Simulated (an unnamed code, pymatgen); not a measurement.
# From a powder pattern to the unit cell

A single-phase powder gives the lines below with neutrons of λ = 1.225 Å (absorption by B left out). Its formula is BaTiBH. Its calculated density is 4.44 g/cm³.

The pattern is calculated, not measured: kinematic powder neutron diffraction, constant wavelength, bound coherent scattering lengths of natural elements, Lorentz factor 1/(sin² θ cos θ), nuclear scattering alone (pymatgen; no thermal factor). In this Laue class inequivalent planes fall at the same angle; a line is named by one strong member, which may differ between radiations. Listed are lines of intensity 0.1 or more between 0° and 45°.

```tsv
2θ (°)	d (Å)	I
11.364	6.1863	82.3
21.993	3.2111	35.8
22.842	3.0932	7.0
24.821	2.8500	56.7
31.918	2.2277	100.0
34.558	2.0621	18.9
38.584	1.8539	2.3
40.351	1.7759	43.1
41.342	1.7351	21.4
44.852	1.6055	9.5
```

Q: What are the crystal system, the lattice parameters and the possible space groups?

A cell with hexagonal axes accounts for every line: 1/d² = 4(h² + hk + k²)/(3a²) + l²/c². Least squares over the listed lines gives 4/(3a²) = 0.096984 and 1/c² = 0.026130 Å⁻².

| 2θ (°) | 1/d² obs | hkl | 1/d² calc |
| --- | --- | --- | --- |
| 11.364 | 0.02613 | 001 | 0.02613 |
| 21.993 | 0.09699 | 100 | 0.09698 |
| 22.842 | 0.10452 | 002 | 0.10452 |
| 24.821 | 0.12312 | 101 | 0.12311 |
| 31.918 | 0.20151 | 012 | 0.20150 |
| 34.558 | 0.23517 | 003 | 0.23517 |
| 38.584 | 0.29095 | 110 | 0.29095 |
| 40.351 | 0.31708 | 111 | 0.31708 |
| 41.342 | 0.33215 | 103 | 0.33215 |
| 44.852 | 0.38793 | 200 | 0.38794 |

Cell: a = 3.7078 Å, c = 6.1863 Å; volume 73.7 Å³.

In the true structure no condition holds for general hkl: the lattice is primitive. The space group sets no further condition on zones or rows. Absences alone leave P3, P-3, P312, P321, P3m1, P31m, P-31m, P-3m1, P6, P-6, P6/m, P622, P6mm, P-6m2, P-62m and P6/mmm; intensities must choose among them.

Z = ρV/(1.6605 M) = 4.44 × 73.7/(1.6605 × 197.01) = 1.00, so Z = 1.

The pattern was computed from this structure, BaTiBH, P3m1 (no. 156):

```csv
site,atom,x,y,z
1a,Ba,0,0,0.1269
1b,Ti,1/3,2/3,0.5769
1c,B,2/3,1/3,0.4668
1c,H,2/3,1/3,0.6818
```

The structure is made up (other elements in a known structure type) and was relaxed with DFT (PBE) in that symmetry; it need not be stable.

What the underlying runs cost (BaTiBH), all on 4 threads of Arm Neoverse V1, shared host:

| program | run | level | atoms | k-mesh | cutoff | wall time |
| --- | --- | --- | --- | --- | --- | --- |
| pymatgen | neutron powder pattern | – | – | – | – | 1.4 s |
| unnamed code | cell relaxation | PBE | 4 | 7×7×6 | 420 eV | 30 s |

[Logs are printed without paths, hosts, clocks, repeated set-up lines and the standing remarks that a program may print on its own settings, such as how far it seeks lower states.]

[A formula made up here can match a known compound.]
